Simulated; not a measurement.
# Current across vacuum gaps: Cu(111) / 4.75 Å vacuum / Cu(111) and others

Wanted: the decay constant and apparent barrier from a series of gaps about Cu(111) / 4.75 Å vacuum / Cu(111).

Main program and level: unnamed code; plane-wave DFT, PBEsol, PAW files; density and current solved under bias between two reservoirs (Landauer), atoms on ideal sites.

Report form: the programs' logs are mostly left out.

### 1. The structure

The cell holds 24 atoms: 24 Cu. Its edges and angles: a = 2.556 Å, b = 2.556 Å, c = 64.666 Å, α = 90.0°, β = 90.0°, γ = 120.0°. It derives from Cu. Regions: left lead, 12 atoms (12 Cu); right lead, 12 atoms (12 Cu). Vacuum lies along c.

### 2. The sweep at 4.75 Å

The density is solved on a 9×9 mesh with one point along the slab's normal, since vacuum closes the cell; the transmission takes a finer 20×20 mesh, because tunnelling weighs small parts of the zone. The current is taken at 300 K, and the energy step of 0.036 eV resolves that Fermi function; the density is filled with the wider smearing of 0.1 eV, which the coarser mesh needs. The outer part of each lead acts as a reservoir.

input.yaml

```yaml
crystal:
  lattice:
    - [2.5561627297, 0.0, 0.0]
    - [-1.2780813649, 2.2137018601, 0.0]
    - [0.0, 0.0, 64.6661588404]
  atoms:
    - { symbol: Cu, position: [0.0, 0.0, 0.1082482728] }
    - { symbol: Cu, position: [0.3333333333, 0.6666666667, 0.1405232395] }
    - { symbol: Cu, position: [0.6666666667, 0.3333333333, 0.1727982063] }
    - { symbol: Cu, position: [0.0, 0.0, 0.2050731731] }
    - { symbol: Cu, position: [0.3333333333, 0.6666666667, 0.2373481399] }
    - { symbol: Cu, position: [0.6666666667, 0.3333333333, 0.2696231067] }
    - { symbol: Cu, position: [0.0, 0.0, 0.3018980735] }
    - { symbol: Cu, position: [0.3333333333, 0.6666666667, 0.3341730403] }
    - { symbol: Cu, position: [0.6666666667, 0.3333333333, 0.3664480071] }
    - { symbol: Cu, position: [0.0, 0.0, 0.3987229739] }
    - { symbol: Cu, position: [0.3333333333, 0.6666666667, 0.4309979407] }
    - { symbol: Cu, position: [0.6666666667, 0.3333333333, 0.4632729075] }
    - { symbol: Cu, position: [0.3333333333, 0.6666666667, 0.5367270925] }
    - { symbol: Cu, position: [0.6666666667, 0.3333333333, 0.5690020593] }
    - { symbol: Cu, position: [0.0, 0.0, 0.6012770261] }
    - { symbol: Cu, position: [0.3333333333, 0.6666666667, 0.6335519929] }
    - { symbol: Cu, position: [0.6666666667, 0.3333333333, 0.6658269597] }
    - { symbol: Cu, position: [0.0, 0.0, 0.6981019265] }
    - { symbol: Cu, position: [0.3333333333, 0.6666666667, 0.7303768933] }
    - { symbol: Cu, position: [0.6666666667, 0.3333333333, 0.7626518601] }
    - { symbol: Cu, position: [0.0, 0.0, 0.7949268269] }
    - { symbol: Cu, position: [0.3333333333, 0.6666666667, 0.8272017937] }
    - { symbol: Cu, position: [0.6666666667, 0.3333333333, 0.8594767605] }
    - { symbol: Cu, position: [0.0, 0.0, 0.8917517272] }
kpoints:
  mp_grid: { grid: [9, 9, 1] }
hamiltonian:
  xc: pbesol
scf:
  occupations: { method: fermi_dirac, width: 0.1 }
  max_iter: 80
output:
  current_voltage:
    leads: [[5, 6], [17, 18]]
    bias: [0.6]
    kmesh: [20, 20]
    de: 0.036
    electrode_ends: [11, 12]
  write_potential: true
  write_density: true
  volumetric_format: npy
  elf: true
```

Launch:

```bash
dft run input.yaml --threads 4 --pin off --max-ram 15360MiB --backend cpu --events-out ev --progress --plain --runs-dir out
```

Elapsed: 2.8 min, on 4 threads of Intel Xeon Platinum 8375C at 2.90GHz (Ice Lake), shared host; peak memory 3.8 GiB.

Numbers from this step:

* free energy: -158128.2368 eV
* energy at zero smearing: -158128.1362 eV
* Fermi energy: 11.80 eV
* conductance at 0 V: 6.19e13 S/m²
* conductance at 0 V per cell: 0.04521 G₀
* current at 0.6 V: 1.80e-6 A
* voltage drop at 0.6 V: 0.5595 V
* cell area: 5.659 Å²
* I/V at the lowest positive bias, per cell: 0.03875 G₀

Cell area 5.659 Å². The current through one cell, I by bias:

```csv
bias (V),"current through one cell, I (μA)"
0.000,0
0.600,1.80
```

Curves for up to five of the biases; the window between the two Fermi levels is ±V/2. The transmission per spin, zone mean by energy, zero at the mean Fermi level; read off at these points:

```csv
energy (eV),0 V,0.6 V
-0.576,-,0.0313
-0.504,-,0.0324
-0.468,-,0.0322
-0.396,-,0.0321
-0.360,-,0.0329
-0.288,0.0431,0.0339
-0.252,0.0441,0.0320
-0.216,0.0443,0.0329
-0.180,0.0417,0.0339
-0.144,0.0430,0.0349
-0.072,0.0456,0.0371
-0.036,0.0466,0.0382
0.000,0.0460,0.0394
0.036,0.0432,0.0406
0.072,0.0447,0.0418
0.144,0.0479,0.0441
0.180,0.0497,0.0450
0.252,0.0536,0.0415
0.288,0.0557,0.0386
0.360,-,0.0411
0.396,-,0.0424
0.468,-,0.0449
0.504,-,0.0458
0.576,-,0.0430
```

The open channels of the leads at 0 V, zone mean by energy, zero at the Fermi level:

```csv
energy (eV),channels left,channels right
-0.288,0.802,0.802
-0.252,0.802,0.802
-0.216,0.802,0.802
-0.180,0.802,0.802
-0.144,0.802,0.802
-0.108,0.802,0.802
-0.072,0.802,0.802
-0.036,0.802,0.802
0.000,0.802,0.802
0.036,0.787,0.787
0.072,0.787,0.787
0.108,0.787,0.787
0.144,0.787,0.787
0.180,0.787,0.787
0.216,0.787,0.787
0.252,0.787,0.787
0.288,0.787,0.787
```

The Hartree potential energy less that at 0 V, planar mean, 0.6 V by z:

```csv
z (Å),"Hartree potential energy less that at 0 V, planar mean, 0.6 V (eV)"
0,-0.0116
2,0.0984
4,0.208
6,0.289
8,0.289
10,0.288
12,0.286
14,0.283
16,0.279
18,0.278
20,0.276
22,0.279
24,0.277
26,0.277
28,0.270
30,0.274
32,0.134
34,-0.209
36,-0.220
38,-0.243
40,-0.266
42,-0.273
44,-0.284
46,-0.286
48,-0.292
50,-0.299
52,-0.303
54,-0.303
56,-0.305
58,-0.305
60,-0.262
62,-0.157
64,-0.0481
```

Valence density in the ca plane at fractional y = 0.000, with atoms of Cu within 0.2 Å of it. It is the smooth field of the valence electrons, not physical close to the nuclei.

Ten steps, logarithmic in the rise over the least value, from '0' (0 e/Å³) to '9' (49 e/Å³), each cell a mean:
```
00000000000268841000000000001588510000000000
01110001100135421011100011101255300000000000
11210011210011110112110112100111100000000000
12211012210000000122210122100000000000000000
12211012210011100112110122100011000000000000
01110011110123310011100011101233200000000000
00000000000157731000000000001477410000000000
00000000000279941000000000001599610000000000
```
Columns run along c (16.0 Å, from fractional 0.72 to 0.97 of the cell), rows up along a (2.6 Å). Atoms in or near the plane, at fractional coordinates: Cu at (0.79, 0.00), Cu at (0.89, 0.00).

ELF in the ca plane at fractional y = 0.000, with atoms of Cu within 0.2 Å of it. It is the smooth field of the valence electrons, not physical close to the nuclei.

Ten even steps from '0' (0.00) to '9' (0.83), each cell a mean:
```
33222222232247622332222222322377311100000000
22222222222223322222222222222233211100000000
22222222222222222222222222122222222100000000
12222222222322222222222222222222222100000000
12222222222222222222222222222222222100000000
22222222222222222222222222222222211100000000
32222222222236522322222222222255311100000000
33322223332259832333222233322399411100000000
```
Columns run along c (16.0 Å, from fractional 0.72 to 0.97 of the cell), rows up along a (2.6 Å). Atoms in or near the plane, at fractional coordinates: Cu at (0.79, 0.00), Cu at (0.89, 0.00).

Electrostatic potential energy in the ca plane at fractional y = 0.000, with atoms of Cu within 0.2 Å of it. With pseudopotentials it is smooth inside the atoms' cores, unlike the true potential.

Values in eV, 5 rows by 16 columns, each cell a mean:
```
 12  13  12  12 -20 -21  12  12  13  12  -6 -32  11  16  17  17
  3   8   4   7   4   4   7   4   8   3   9   0  14  16  17  17
 -3   5  -1   3  12  12   4  -2   5  -3  12  11  15  17  17  17
  8  11   8   9  -5  -6  10   8  11   7   4 -13  13  16  17  17
 13  14  13  12 -25 -26  12  13  14  13 -10 -37  10  16  17  17
```
Columns run along c (16.0 Å, from fractional 0.72 to 0.97 of the cell; values clipped at the 3rd and 97th percentile), rows up along a (2.6 Å). Atoms in or near the plane, at fractional coordinates: Cu at (0.79, 0.00), Cu at (0.89, 0.00).

I/V at 0.6 V is 0.03875 G0 per cell.

By hand: at 0.6 V the transmission averages 0.0387 per spin between −V/2 and V/2, so I ≈ G0 T V = 7.748×10⁻⁵ S × 0.0387 × 0.6 V = 1.8e-6 A, against 1.8e-6 A from the program's sum.

### 3. The sweep at 6.5 Å, gap 6.5 A, plane to plane

The electrodes are moved to 6.5 Å; the physical settings stay.

The cell differs from the one that the last finished run ended in (c 64.666 → 66.416 Å).

input.yaml

```yaml
crystal:
  lattice:
    - [2.5561627297, 0.0, 0.0]
    - [-1.2780813649, 2.2137018601, 0.0]
    - [0.0, 0.0, 66.4161588404]
  atoms:
    - { symbol: Cu, position: [0.0, 0.0, 0.105396038] }
    - { symbol: Cu, position: [0.3333333333, 0.6666666667, 0.1368205914] }
    - { symbol: Cu, position: [0.6666666667, 0.3333333333, 0.1682451448] }
    - { symbol: Cu, position: [0.0, 0.0, 0.1996696981] }
    - { symbol: Cu, position: [0.3333333333, 0.6666666667, 0.2310942515] }
    - { symbol: Cu, position: [0.6666666667, 0.3333333333, 0.2625188049] }
    - { symbol: Cu, position: [0.0, 0.0, 0.2939433583] }
    - { symbol: Cu, position: [0.3333333333, 0.6666666667, 0.3253679117] }
    - { symbol: Cu, position: [0.6666666667, 0.3333333333, 0.3567924651] }
    - { symbol: Cu, position: [0.0, 0.0, 0.3882170185] }
    - { symbol: Cu, position: [0.3333333333, 0.6666666667, 0.4196415718] }
    - { symbol: Cu, position: [0.6666666667, 0.3333333333, 0.4510661252] }
    - { symbol: Cu, position: [0.3333333333, 0.6666666667, 0.5489338748] }
    - { symbol: Cu, position: [0.6666666667, 0.3333333333, 0.5803584282] }
    - { symbol: Cu, position: [0.0, 0.0, 0.6117829815] }
    - { symbol: Cu, position: [0.3333333333, 0.6666666667, 0.6432075349] }
    - { symbol: Cu, position: [0.6666666667, 0.3333333333, 0.6746320883] }
    - { symbol: Cu, position: [0.0, 0.0, 0.7060566417] }
    - { symbol: Cu, position: [0.3333333333, 0.6666666667, 0.7374811951] }
    - { symbol: Cu, position: [0.6666666667, 0.3333333333, 0.7689057485] }
    - { symbol: Cu, position: [0.0, 0.0, 0.8003303019] }
    - { symbol: Cu, position: [0.3333333333, 0.6666666667, 0.8317548552] }
    - { symbol: Cu, position: [0.6666666667, 0.3333333333, 0.8631794086] }
    - { symbol: Cu, position: [0.0, 0.0, 0.894603962] }
kpoints:
  mp_grid: { grid: [9, 9, 1] }
hamiltonian:
  xc: pbesol
scf:
  occupations: { method: fermi_dirac, width: 0.1 }
  max_iter: 80
output:
  current_voltage:
    leads: [[5, 6], [17, 18]]
    bias: [0.6]
    kmesh: [20, 20]
    de: 0.036
    electrode_ends: [11, 12]
  write_potential: true
  write_density: true
  volumetric_format: npy
```

The job ended after 2.8 min (4 threads; peak memory 3.4 GiB; 11 min of CPU time).

This step gave:

```yaml
free_energy: -158128.2091 eV
energy_at_zero_smearing: -158128.1102 eV
fermi_energy: 11.37 eV
conductance_at_0_v: 1.39e12 S/m²
conductance_at_0_v_per_cell: 0.001016 G₀
current_at_0p6_v: 4.20e-8 A
voltage_drop_at_0p6_v: 0.5950 V
i_v_at_the_lowest_positive_bias_per_cell: 9.04e-4 G₀
```

Cell area 5.659 Å². The current through one cell, I by bias:

```csv
bias (V),"current through one cell, I (nA)"
0.000,0
0.600,42.0
```

I/V at 0.6 V is 9.04e-4 G0 per cell, against 0.03875 at 4.75 Å.

### 4. The sweep at 3.25 Å, gap 3.25 A, plane to plane

The gap changes to 3.25 Å.

The cell differs from the one that the last finished run ended in (c 66.416 → 63.166 Å).

input.yaml

```yaml
crystal:
  lattice:
    - [2.5561627297, 0.0, 0.0]
    - [-1.2780813649, 2.2137018601, 0.0]
    - [0.0, 0.0, 63.1661588404]
  atoms:
    - { symbol: Cu, position: [0.0, 0.0, 0.1108188329] }
    - { symbol: Cu, position: [0.3333333333, 0.6666666667, 0.1438602298] }
    - { symbol: Cu, position: [0.6666666667, 0.3333333333, 0.1769016268] }
    - { symbol: Cu, position: [0.0, 0.0, 0.2099430238] }
    - { symbol: Cu, position: [0.3333333333, 0.6666666667, 0.2429844207] }
    - { symbol: Cu, position: [0.6666666667, 0.3333333333, 0.2760258177] }
    - { symbol: Cu, position: [0.0, 0.0, 0.3090672147] }
    - { symbol: Cu, position: [0.3333333333, 0.6666666667, 0.3421086116] }
    - { symbol: Cu, position: [0.6666666667, 0.3333333333, 0.3751500086] }
    - { symbol: Cu, position: [0.0, 0.0, 0.4081914056] }
    - { symbol: Cu, position: [0.3333333333, 0.6666666667, 0.4412328025] }
    - { symbol: Cu, position: [0.6666666667, 0.3333333333, 0.4742741995] }
    - { symbol: Cu, position: [0.3333333333, 0.6666666667, 0.5257258005] }
    - { symbol: Cu, position: [0.6666666667, 0.3333333333, 0.5587671975] }
    - { symbol: Cu, position: [0.0, 0.0, 0.5918085944] }
    - { symbol: Cu, position: [0.3333333333, 0.6666666667, 0.6248499914] }
    - { symbol: Cu, position: [0.6666666667, 0.3333333333, 0.6578913884] }
    - { symbol: Cu, position: [0.0, 0.0, 0.6909327853] }
    - { symbol: Cu, position: [0.3333333333, 0.6666666667, 0.7239741823] }
    - { symbol: Cu, position: [0.6666666667, 0.3333333333, 0.7570155793] }
    - { symbol: Cu, position: [0.0, 0.0, 0.7900569762] }
    - { symbol: Cu, position: [0.3333333333, 0.6666666667, 0.8230983732] }
    - { symbol: Cu, position: [0.6666666667, 0.3333333333, 0.8561397702] }
    - { symbol: Cu, position: [0.0, 0.0, 0.8891811671] }
kpoints:
  mp_grid: { grid: [9, 9, 1] }
hamiltonian:
  xc: pbesol
scf:
  occupations: { method: fermi_dirac, width: 0.1 }
  max_iter: 80
output:
  current_voltage:
    leads: [[5, 6], [17, 18]]
    bias: [0.6]
    kmesh: [20, 20]
    de: 0.036
    electrode_ends: [11, 12]
  write_potential: true
  write_density: true
  volumetric_format: npy
```

Run time: 2.8 min. Hardware: 4 threads; peak memory 3.3 GiB.

Numbers from this step:

* free energy: -158128.5746 eV
* energy at zero smearing: -158128.4734 eV
* Fermi energy: 12.18 eV
* conductance at 0 V: 5.46e14 S/m²
* conductance at 0 V per cell: 0.3986 G₀
* current at 0.6 V: 1.82e-5 A
* voltage drop at 0.6 V: 0.3630 V
* I/V at the lowest positive bias, per cell: 0.3925 G₀

Cell area 5.659 Å². The current through one cell, I by bias:

```csv
bias (V),"current through one cell, I (μA)"
0.000,0
0.600,18.2
```

I/V at 0.6 V is 0.3925 G0 per cell, against 9.04e-4 at 6.5 Å.

By hand for the two widest gaps: β = ln(0.0388/9.0e-4) / (6.5 − 4.75) Å = 2.15 Å⁻¹, and ħ²β²/8m = 0.9525 eV Å² × β² = 4.39 eV.

### 5. All levels side by side

Times are for 4 threads of Intel Xeon Platinum 8375C at 2.90GHz (Ice Lake), shared host. The runs compared:

```csv
no.,"gap (A, plane to plane)","I/V at the lowest positive bias, per cell (G₀)",current at 0.6 V (A),time,memory (GiB)
1,3.25,0.3925,1.82e-5,2.8 min,3.3
2,4.75,0.03875,1.80e-6,2.8 min,3.8
3,6.5,9.04e-4,4.20e-8,2.8 min,3.4
```

The runs together. Transmission per spin at 0 V, zone mean against energy, zero at the Fermi level:

```csv
energy (eV),3.25,4.75,6.5
-0.288,0.393,0.0431,9.2e-4
-0.252,0.396,0.0441,9.4e-4
-0.216,0.397,0.0443,9.4e-4
-0.180,0.393,0.0417,9.1e-4
-0.144,0.391,0.0430,9.5e-4
-0.108,0.394,0.0444,9.9e-4
-0.072,0.397,0.0456,0.00102
-0.036,0.400,0.0466,0.00103
0.000,0.400,0.0460,0.00100
0.036,0.395,0.0432,0.00100
0.072,0.399,0.0447,0.00106
0.108,0.404,0.0463,0.00112
0.144,0.408,0.0479,0.00119
0.180,0.412,0.0497,0.00126
0.216,0.417,0.0516,0.00134
0.252,0.421,0.0536,0.00143
0.288,0.425,0.0557,0.00152
```

### 6. What came out

| Property | Result |
| --- | --- |
| I/V at 0.6 V, gap 3.25 Å | 0.3925 G0 per cell |
| I/V at 0.6 V, gap 4.75 Å | 0.03875 G0 per cell |
| I/V at 0.6 V, gap 6.5 Å | 9.04e-4 G0 per cell |
| decay constant β over all gaps | 1.88 Å⁻¹ |
| decay constant β between the two widest gaps | 2.15 Å⁻¹ |
| apparent barrier ħ²β²/8m from the widest gaps | 4.39 eV |

In words: Between the two widest gaps the current (at 0.6 V) falls by a factor of 8.6 per ångström (β = 2.1 Å⁻¹), an apparent barrier of 4.4 eV. The gaps are counted from plane to plane of nuclei. Over all gaps β is 1.9 Å⁻¹, lower, since the current saturates towards contact (0.39 G0 per cell at 3.25 Å). An apparent barrier under the work function is expected while the two surface potentials overlap. At 0.6 V the share of the bias that falls between the cuts in the two leads rises from 60 % at 3.25 Å to 99.2 % at 6.5 Å. On every other k-point the current at 6.5 Å differs by up to 25 % (at 0.6 V), so the mesh isn't converged.

[Logs are printed without paths, hosts, clocks, repeated set-up lines and the standing remarks that a program may print on its own settings, such as how far it seeks lower states.]

[Hosts, paths, dates, database ids (printed as entryN), source tags and the programs' standing remarks are cut or masked in the printed files.]
